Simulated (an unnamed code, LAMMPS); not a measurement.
# Gaps and forces of Al2O3 with crystalline order left by the classical run (115 atoms) up the ladder of functionals, part 2 of 4

Aim: see how levels and forces of Al2O3 with crystalline order left by the classical run (115 atoms) change from semilocal to hybrid functionals, and at what cost.

unnamed code; Kohn-Sham DFT, PBE, PAW (set soft_2), plane waves.

The cell: 46 Al and 69 O. The quench rate of 25 K/ps far exceeds what a furnace or splat quench reaches. The network of bonds at the start is that of the classical potential that made the cell. Only the Γ point is sampled, in a cell whose shortest periodic width is 11 Å.

So far. Step 3 (Plane-wave single point): The r.m.s. force component of 0.96 eV/Å and the pressure of 14 GPa set the scale for the differences below.

## 4. Functional HSE06

HSE06 mixes in a quarter of exact exchange at short range, which counters self-interaction, at a higher cost.

This step: Kohn-Sham DFT, HSE06, PAW (set soft_2), plane waves (unnamed code).

Contents of input.yaml:

```yaml
crystal:
  lattice:
    - [10.62827, 0.0, 0.0]
    - [0.0, 10.62827, 0.0]
    - [0.0, 0.0, 10.62827]
  atoms:
    [... the 115 atom lines of step 3 ...]
kpoints:
  mp_grid: { grid: [1, 1, 1] }
hamiltonian:
  xc: hse06
scf:
  occupations: { method: fixed }
output:
  forces: true
  stress: true
  populations: true
  dos:
    method: { smearing: { sigma: 0.08 } }
    de: 0.1
    projected: { site_lists: { Al: [Al], O: [O] } }
  eigenvalues: true
```

The run is started by

```bash
$ dft run input.yaml --threads 4 --pin off --max-ram 15872MiB --backend cpu --events-out ev --progress --plain --runs-dir out
```

The program printed:

```text
Warning: output.stress: scf.convergence.dr2_threshold = 1e-7 eV (the SCF's general default) is looser than the 1.6e-9 eV advised for a printed stress (1e-10 eV for each atom of the cell: 115, of which 16 are counted). What an SCF threshold leaves in a stress goes as its square root, and in the free energy as the threshold itself, and one threshold admits the most on a small cell: [...]
Warning: output.stress: scf.exx.energy_threshold = 1e-6 eV is looser than the 1.6e-7 eV advised for a stress under a hybrid functional (1e-8 eV for each atom of the cell: 115, of which 16 are counted). Every SCF of the exchange loop can meet its threshold on dr2 while the loop round them stops early: [...]
exact exchange: scf.exx.singularity resolves to wigner_seitz, which cuts the screened interaction at the faces of the exchange supercell's Wigner-Seitz cell, so that each pair interacts once, at the shortest of its separations (the periodic images that this leaves out come, [...]
[...]
davidson cushion auto → on  (no smearing: the cushion is to keep the highest requested band from converging to the state above it; pin scf.eigensolver.cushion to override)
Crystal: 115 atoms, lattice volume = 1200.571 Å³
Basis set: ecut = 420 eV, 23583 PW (Γ), exchange–correlation on 144×144×144 points (8 copies of the dense FFT grid, shifted against one another)
Bands: 391, of which v1, the nominal top of the filled ones, is band 276 counted from 1 (275 counted from 0)
Symmetry: 1 space group operations
[...]
k-points: 1
[...]
SCF iter   1: F=—  HF=-64027.413599 eV  |F-HF|=—  |Δ(HF+E_count)|=         —  Δρ=2.61e-3  dr2=1.28e-1  ethr=1.77e-3  ⟨swp⟩=11.0  Hψ=2247  notcnv=0
[...]
SCF iter   4: F=-64027.428816 eV  HF=-64027.428646 eV  |F-HF|=1.71e-4  |Δ(HF+E_count)|=   3.93e-3  Δρ=2.96e-4  dr2=6.34e-4  ethr=6.03e-7  ⟨swp⟩=4.0  Hψ=1058  notcnv=0
SCF 1 stopped early in 4 iterations: F = -64027.428816 eV  dr2 = 6.34e-4
[...]
Exchange kernel: α = 0.2500, screened, ω = 0.2079 Å⁻¹, Wigner–Seitz truncation, v(0) = 933.8283 eV·Å³, q-mesh 1×1×1, nearest image of the exchange supercell L = 10.63 Å, pair-density grid 54×54×54, without the augmentation charges, whose exchange is taken in its separable form (sized by the pseudopotential files, [...]
Frozen-core exchange: fock
SCF iter   1: F=—  HF=-64042.750696 eV  |F-HF|=—  |Δ(HF+E_count)|=         —  Δρ=6.84e-3  dr2=3.94e-1  ethr=1.15e-6  ⟨swp⟩=11.0  Hψ=2309  notcnv=0
[...]
SCF iter   5: F=—  HF=-64042.776655 eV  |F-HF|=—  |Δ(HF+E_count)|=   1.69e-3  Δρ=1.73e-4  dr2=3.28e-4  ethr=1.15e-7  ⟨swp⟩=5.0  Hψ=1276  notcnv=0
SCF iter   6: F=-64042.776582 eV  HF=-64042.776590 eV  |F-HF|=7.98e-6  |Δ(HF+E_count)|=   6.43e-5  Δρ=3.73e-5  dr2=3.21e-5  ethr=5.54e-8  ⟨swp⟩=4.0  Hψ=959  notcnv=0
SCF 2 stopped early in 6 iterations: F = -64042.776582 eV  dr2 = 3.21e-5
  Residual-converged pass: ⟨swp⟩=4.0  Hψ=1179  notcnv=0  max |occ|·‖R‖ = 5.2e-6 eV (tolerance 6.7e-6 eV)  dr2=3.26e-5  dr2_onsite=1.99e-6  max |Δocc| = 0.0e0
[...]
hybrid outer 1: dexx = +1.914e-1 eV, tail = 2.41e-4 eV
[...]
Frozen-core exchange: fock
SCF iter   1: F=—  HF=-64042.775087 eV  |F-HF|=—  |Δ(HF+E_count)|=         —  Δρ=6.21e-5  dr2=3.62e-5  ethr=2.18e-7  ⟨swp⟩=7.0  Hψ=1054  notcnv=0
[...]
SCF iter   5: F=-64042.775081 eV  HF=-64042.775081 eV  |F-HF|=2.62e-10  |Δ(HF+E_count)|=   4.31e-9  Δρ=5.34e-7  dr2=3.21e-9  ethr=3.08e-12  ⟨swp⟩=5.0  Hψ=1079  notcnv=0
SCF 3 converged in 5 iterations: F = -64042.775081 eV  dr2 = 3.21e-9
[...]
hybrid outer 2: dexx = +2.239e-6 eV, tail = 4.21e-8 eV, Δε = 1.47e-3 eV (about 2.10e-5 eV left of the loop's levels), ΔF = 3.44e-3 eV/Å (tail 2.41e-4)
the search or the solves at the SCF's close seem to have found levels that the self-consistency loop had missed (the run counts 1). By its estimate they hold under 1e-12 electrons; where the run keeps them, the occupations were computed again with them
hybrid SCF converged: 2 outer / 11 inner (+4 warm-up), last move |dexx| = 2.24e-6 eV, tail = 4.21e-8 eV
Stability not checked: this state was not tested for a lower state beside it, because the functional holds exact exchange (a hybrid, or Hartree-Fock), whose exchange loop this test does not read (fock_operator; see scf.lower_state_search)
Free energy (F): -64042.775081 eV
Frozen-core exchange: fock
[...]
Internal energy: -64042.775081 eV  (E = F + TS)
E sigma→0 (E₀):  -64042.775081 eV
Fermi energy:    4.719933 eV
[...]
Σ components = -64042.775081   (vs F -64042.775081, Δ=-7.28e-12)
--- Forces (eV/Å), atoms counted from 1 ---
  atom   1  Al     0.24903357     0.11112953    -0.04539923
  atom   2  Al    -0.88412039     0.76797795    -0.94384377
  atom   3  Al     0.89180126     0.17289126     0.85567626
  atom   4  Al     0.55771587    -0.82062128     0.32473240
[...]
atom 115  O      0.46688470    -0.62952933    -1.01199769
  max |Σ_I F_I| component: 4.12e-4 eV/Å
--- Stress (GPa, compression-positive) ---
       10.947186       1.172818       0.094137
        1.172815       8.449111       0.254721
        0.094134       0.254714       3.579517
  P = ⅓ Tr σ = 7.6586 GPa (76.586 kbar)
--- Band table (eV) ---
[...]
--- Löwdin populations: 115 sites ---
  site symbol       q [e]
     0     Al      1.6205
     1     Al      1.6174
     2     Al      1.5673
[...]
114      O      6.8600
  spilling = 0.008903 (of n_electrons = 552.000000)
```

Elapsed: 3.7 min, on 4 threads of Intel Xeon Platinum 8259CL at 2.50GHz (Skylake/Cascade Lake), shared host; peak memory 4 GiB.

The program notes that the exchange threshold is loose for the stress and the SCF threshold is loose for the stress.

Forces differ from the reference by 97 meV/Å r.m.s., 10 % of their size; the pressure by -6.0 GPa and the gap by +1.7 eV. It took 3.7 min and 15 cycles; the reference's time can't be set against it, since the two runs asked for unlike analyses.

Numbers from this run:

```
free energy                                      : -64042.7751 eV
free energy per atom                             : -556.8937 eV/atom
SCF cycles                                       : 15
pressure                                         : 7.659 GPa
r.m.s. force component                           : 0.9585 eV/Å
longest force                                    : 3.272 eV/Å
Fermi energy                                     : 4.72 eV
gap (highest filled to lowest empty level) : 5.313 eV
spilling of the projection                       : 0.008903
```

Length of the force by element and coordination:

```tsv
element	coordination	atoms	mean length of the force (eV/Å)	spread	least	most
Al	all	46	1.66	0.716	0.277	3.27
Al	4	25	1.89	0.681	1.01	3.27
Al	5	11	1.50	0.703	0.277	3.25
Al	6	10	1.26	0.581	0.375	2.24
O	all	69	1.4	0.669	0.305	3.26
O	2	7	2.15	0.636	1.13	3.15
O	3	47	1.31	0.593	0.305	2.97
O	4	15	1.33	0.693	0.654	3.26
```

Löwdin charges by element and coordination (they lack the spilled electrons, 0.043 e an atom on average):

```tsv
element	coordination	atoms	mean charge (e)	spread	least	most
Al	all	46	1.42	0.0403	1.32	1.48
Al	4	25	1.45	0.0168	1.42	1.48
Al	5	11	1.40	0.0247	1.37	1.44
Al	6	10	1.36	0.0209	1.32	1.40
O	all	69	-0.873	0.0231	-0.935	-0.823
O	2	7	-0.923	0.008	-0.935	-0.910
O	3	47	-0.875	0.0117	-0.907	-0.851
O	4	15	-0.847	0.0124	-0.866	-0.823
```

Density of states as counts of states in windows of 1 eV (from the Fermi level), total and the larger projections:

```tsv
from (eV)	to (eV)	total	O p	Al p
-10	-8	0.0	0.0	0.0
-8	-7	27.4	21.0	1.9
-7	-6	41.3	31.9	4.0
-6	-5	52.9	42.4	6.8
-5	-4	61.2	51.7	6.6
-4	-3	69.5	62.3	4.9
-3	-2	72.2	67.6	2.7
-2	-1	58.8	56.2	1.3
-1	0	29.4	28.2	0.6
0	1	1.2	1.1	0.0
1	5	0.0	0.0	0.0
```

The curve was stored every 0.10 eV, coarse against its broadening of 0.08 eV, so these counts are rough.

With fixed occupations the program's Fermi level is the highest filled level; weight inside the gap is the broadening of levels at its edges.

Between -22 and -10 eV lie 138 more states.

The levels nearest the highest filled one (over half full), pooled over k-points and spins:

```tsv
level less the highest filled one (eV)	occupation
-0.672	2
-0.638	2
-0.547	2
-0.368	2
-0.165	2
0	2
5.31	0
6.62	0
6.68	0
7.25	0
7.33	0
7.54	0
```

## 5. Functional r2SCAN (500 eV)

The meta-GGA r2SCAN uses the kinetic energy density as well as the density and its gradient. Besides, the cutoff goes from 420 to 500 eV.

This step: Kohn-Sham DFT, r2SCAN, PAW (set soft_2), plane waves (unnamed code).

Edit input.yaml of step 4 so:

```diff
@@ -10,3 +10,3 @@
 hamiltonian:
-  xc: hse06
+  xc: r2scan
 scf:
```

The program printed:

```text
[...]
Crystal: 115 atoms, lattice volume = 1200.571 Å³
Basis set: ecut = 500 eV, 30551 PW (Γ), exchange–correlation on 320×320×320 points (64 copies of the dense FFT grid, shifted against one another)
Bands: 391, of which v1, the nominal top of the filled ones, is band 276 counted from 1 (275 counted from 0)
Symmetry: 1 space group operations
[...]
k-points: 1
[...]
SCF iter   1: F=—  HF=-64262.581385 eV  |F-HF|=—  |Δ(HF+E_count)|=         —  Δρ=7.98e-3  dr2=8.64e-1  dr2_τ=7.98e0  ethr=1.77e-3  ⟨swp⟩=5.0  Hψ=1422  notcnv=0  defer=111
[...]
SCF iter   8: F=—  HF=-64266.957354 eV  |F-HF|=—  |Δ(HF+E_count)|=   9.63e-7  Δρ=3.90e-6  dr2=2.27e-7  dr2_τ=1.66e-8  ethr=5.05e-10  ⟨swp⟩=2.0  Hψ=518  notcnv=0  defer=106
SCF iter   9: F=-64266.957355 eV  HF=-64266.957355 eV  |F-HF|=2.88e-8  |Δ(HF+E_count)|=   1.49e-7  Δρ=2.57e-6  dr2=6.29e-8  dr2_τ=8.07e-9  ethr=1.81e-11  ⟨swp⟩=22.0  Hψ=2748  notcnv=0
SCF 1 converged in 9 iterations: F = -64266.957355 eV  dr2 = 6.29e-8
[...]
SCF converged after 9 iterations
Free energy (F): -64266.957355 eV
[...]
Internal energy: -64266.957355 eV  (E = F + TS)
E sigma→0 (E₀):  -64266.957355 eV
Fermi energy:    5.602539 eV
[...]
Σ components = -64266.957355   (vs F -64266.957355, Δ=0.00e0)
--- Forces (eV/Å), atoms counted from 1 ---
  atom   1  Al     0.20445317     0.08689087    -0.04294317
  atom   2  Al    -0.84222791     0.75096788    -0.93844779
  atom   3  Al     0.85790419     0.20430549     0.86482327
  atom   4  Al     0.53517596    -0.83208190     0.37539896
[...]
atom 115  O      0.49340042    -0.64739143    -0.97552936
  max |Σ_I F_I| component: 1.25e-3 eV/Å
--- Stress (GPa, compression-positive) ---
       11.407540       1.179907       0.098563
        1.179936       8.940968       0.185921
        0.098477       0.185923       3.858245
  P = ⅓ Tr σ = 8.0689 GPa (80.689 kbar)
--- Band table (eV) ---
[...]
--- Löwdin populations: 115 sites ---
  site symbol       q [e]
     0     Al      1.6111
     1     Al      1.6114
     2     Al      1.5653
[...]
114      O      6.8631
  spilling = 0.008810 (of n_electrons = 552.000000)
```

The job ended after 39 s (4 threads; peak memory 3.3 GiB).

Forces differ from the reference by 76 meV/Å r.m.s., 7.9 % of their size; the pressure by -5.6 GPa and the gap by +0.61 eV. It took 39 s and 9 cycles; the reference's time can't be set against it, since the two runs asked for unlike analyses.

## 6. Functional LDA

LDA has no gradient correction and tends to overbind.

This step: Kohn-Sham DFT, LDA, PAW (set soft_2), plane waves (unnamed code).

Edit input.yaml of step 5 so:

```diff
@@ -10,3 +10,3 @@
 hamiltonian:
-  xc: r2scan
+  xc: lda
 scf:
```

The program printed:

```text
[...]
Crystal: 115 atoms, lattice volume = 1200.571 Å³
Basis set: ecut = 420 eV, 23583 PW (Γ)
Bands: 391, of which v1, the nominal top of the filled ones, is band 276 counted from 1 (275 counted from 0)
Symmetry: 1 space group operations
[...]
k-points: 1
[...]
SCF iter   1: F=—  HF=-62070.238288 eV  |F-HF|=—  |Δ(HF+E_count)|=         —  Δρ=1.49e-2  dr2=2.49e0  ethr=1.77e-3  ⟨swp⟩=5.0  Hψ=1418  notcnv=0  defer=112
[...]
SCF iter   9: F=—  HF=-62069.451494 eV  |F-HF|=—  |Δ(HF+E_count)|=   1.68e-7  Δρ=4.36e-6  dr2=1.78e-7  ethr=1.81e-11  ⟨swp⟩=22.0  Hψ=2692  notcnv=0
SCF iter  10: F=-62069.451494 eV  HF=-62069.451494 eV  |F-HF|=3.64e-11  |Δ(HF+E_count)|=   2.00e-8  Δρ=1.18e-6  dr2=1.64e-8  ethr=1.81e-11  ⟨swp⟩=4.0  Hψ=1106  notcnv=0
SCF 1 converged in 10 iterations: F = -62069.451494 eV  dr2 = 1.64e-8
[...]
SCF converged after 10 iterations
Free energy (F): -62069.451494 eV
[...]
Internal energy: -62069.451494 eV  (E = F + TS)
E sigma→0 (E₀):  -62069.451494 eV
Fermi energy:    5.608100 eV
[...]
Σ components = -62069.451494   (vs F -62069.451494, Δ=0.00e0)
--- Forces (eV/Å), atoms counted from 1 ---
  atom   1  Al     0.19660550     0.10287257    -0.04414207
  atom   2  Al    -0.81270724     0.72720573    -0.89302164
  atom   3  Al     0.84946712     0.15710761     0.78650354
  atom   4  Al     0.51491493    -0.80181109     0.36708505
[...]
atom 115  O      0.41431716    -0.70873517    -0.93265324
  max |Σ_I F_I| component: 1.19e-4 eV/Å
--- Stress (GPa, compression-positive) ---
        7.125013       1.097370       0.096181
        1.097370       4.674297       0.211730
        0.096181       0.211729       0.001988
  P = ⅓ Tr σ = 3.9338 GPa (39.338 kbar)
--- Band table (eV) ---
[...]
--- Löwdin populations: 115 sites ---
  site symbol       q [e]
     0     Al      1.7082
     1     Al      1.7072
     2     Al      1.6599
[...]
114      O      6.8005
  spilling = 0.008736 (of n_electrons = 552.000000)
```

Elapsed: 15 s, on 4 threads; peak memory 1.6 GiB.

Forces differ from the reference by 106 meV/Å r.m.s., 11 % of their size; the pressure by -9.8 GPa and the gap by -0.13 eV.

## 7. Functional HSE06, support functions

HSE06 mixes in a quarter of exact exchange at short range, which counters self-interaction, at a higher cost. Besides, the program derives a nominal cutoff of 464 eV for this run, against the reference's 420 and the basis becomes support functions.

This step: Kohn-Sham DFT, HSE06, PAW (set soft_2), localised support functions (medium) (unnamed code).

input.yaml, the sections that differ from step 6:

```yaml
hamiltonian:
  xc: hse06
scf:
  occupations: { method: fixed }
  eigensolver: { kind: { support_functions: { accuracy: medium } } }
  max_iter: 150
output:
  forces: true
  stress: true
  populations: true
  dos:
    method: { smearing: { sigma: 0.08 } }
    de: 0.1
    projected: { site_lists: { Al: [Al], O: [O] } }
# crystal, kpoints: as in step 6
```

The program printed:

```text
Warning: scf.eigensolver.kind.support_functions: disabling space-group detection — the functions' gradient is summed over unrotated k-points, so no spatial operation reduces the k-mesh or symmetrises the density; time reversal is kept, so that k and −k are solved as one point where they differ and the mesh holds both, and exact exchange and, on two spinor components, a DFT+U term hold to it where the run has them: [...]
Warning: basis.ecutwfc = 464 eV, auto-derived: no grid that the accuracy of the support functions lays serves the files at the lower one that their records recommend; a deck with other species or settings can derive another value
settings of this run that can trade accuracy for cost: scf.eigensolver.kind.support_functions [...]
[...]
Crystal: 115 atoms, lattice volume = 1200.571 Å³
Basis set: ecut = 464 eV, 27201 PW (Γ), exchange–correlation on 150×150×150 points (8 copies of the dense FFT grid, shifted against one another)
Bands: 332, of which v1, the nominal top of the filled ones, is band 276 counted from 1 (275 counted from 0)
Symmetry: 1 space group operations
k-points: 1
[...]
Eigensolver: Support functions (medium, 60×60×60 points, laid for a spacing of at most 0.183426 Å, radius 3.738055 Å, 1 species' potentials softened for the grid, 2 wholly corrected for its errors in the mean over positions, 2 with the egg-box correction, [...]
[...]
Frozen-core exchange: fock
SCF iter   1: F=—  HF=-64047.019768 eV  |F-HF|=—  |Δ(HF+E_count)|=         —  Δρ=1.56e-1  dr2=2.80e2  ethr=1.00e-1
[...]
SCF iter  12: F=—  HF=-64043.255782 eV  |F-HF|=—  |Δ(HF+E_count)|=   1.62e-3  Δρ=2.55e-5  dr2=4.69e-6  ethr=3.41e-9  κ⁻¹=1.4e-7(r=8)
SCF iter  13: F=-64043.257006 eV  HF=-64043.257006 eV  |F-HF|=5.32e-8  |Δ(HF+E_count)|=   1.22e-3  Δρ=6.07e-6  dr2=2.39e-7  ethr=8.50e-10
No other occupation of the levels around the gap (5.313 eV) was tried. Of the excitations found among 13 occupied and 13 unoccupied levels over 9.46 eV the one that comes closest to being self-consistent, from an occupied level near O atom 77 (97 % of it band 275) into an unoccupied one near O atom 66 (100 % of it band 276), [...]
SCF 1 converged in 13 iterations: F = -64043.270046 eV  dr2 = 2.39e-7
[...]
output.dos: on the support functions the solved levels are converged up to 9.928 eV from the Fermi level, so that the curves end at 9.437 eV, below the run's highest bands: a larger scf.n_extra_bands or scf.max_iter (beside forces or a stress its default or more) can extend them
SCF converged after 13 iterations
[...]
Free energy (F): -64043.270046 eV
Frozen-core exchange: fock
[...]
Internal energy: -64043.270046 eV  (E = F + TS)
E sigma→0 (E₀):  -64043.270046 eV
Fermi energy:    4.719428 eV
[...]
Σ components = -64043.270046   (vs F -64043.270046, Δ=0.00e0)
Long-range exchange: its coarse grid errs by some 1.1e-4 eV a cell, by an estimate without the compensation charges of PAW files and what lies past its reach
--- Forces (eV/Å), atoms counted from 1 ---
  atom   1  Al     0.24987040     0.11169179    -0.04526732
  atom   2  Al    -0.88490659     0.76839657    -0.94347893
  atom   3  Al     0.89275992     0.17255995     0.85467320
  atom   4  Al     0.55778172    -0.82107308     0.32629236
[...]
atom 115  O      0.46619337    -0.63159166    -1.01297542
  max |Σ_I F_I| component: 1.27e-3 eV/Å
--- Stress (GPa, compression-positive) ---
       10.915242       1.172179       0.093336
        1.172178       8.421383       0.254862
        0.093332       0.254855       3.550612
  P = ⅓ Tr σ = 7.6291 GPa (76.291 kbar)
--- Band table (eV) ---
[...]
guard bands above this table: 23 of the run's 332 bands (output.publish_guard_bands: true publishes all)
--- Löwdin populations: 115 sites ---
  site symbol       q [e]
     0     Al      1.6210
     1     Al      1.6178
     2     Al      1.5677
[...]
114      O      6.8594
  spilling = 0.008941 (of n_electrons = 552.000000)
[...]
```

It took 14 min on 4 threads; peak memory 12 GiB.

The program notes that the band table was not solved further than the SCF left it and it switched symmetry off.

Keys that differ from the reference: hamiltonian.xc = "hse06", support_functions.accuracy = "medium" and scf.max_iter = 150.

Forces differ from the reference by 97 meV/Å r.m.s., 10 % of their size; the pressure by -6.1 GPa and the gap by +1.7 eV. It took 14 min and 13 cycles; the reference's time can't be set against it, since the two runs asked for unlike analyses. The two runs also began from different starting densities, which bears on cycles and time. Against plane waves with the same functional the forces differ by 0.77 meV/Å r.m.s.

[end of part 2 of 4]

[Logs are printed without paths, hosts, clocks, repeated set-up lines and the standing remarks that a program may print on its own settings, such as how far it seeks lower states.]

[Hosts, paths, dates, database ids (printed as entryN), source tags and the programs' standing remarks are cut or masked in the printed files.]
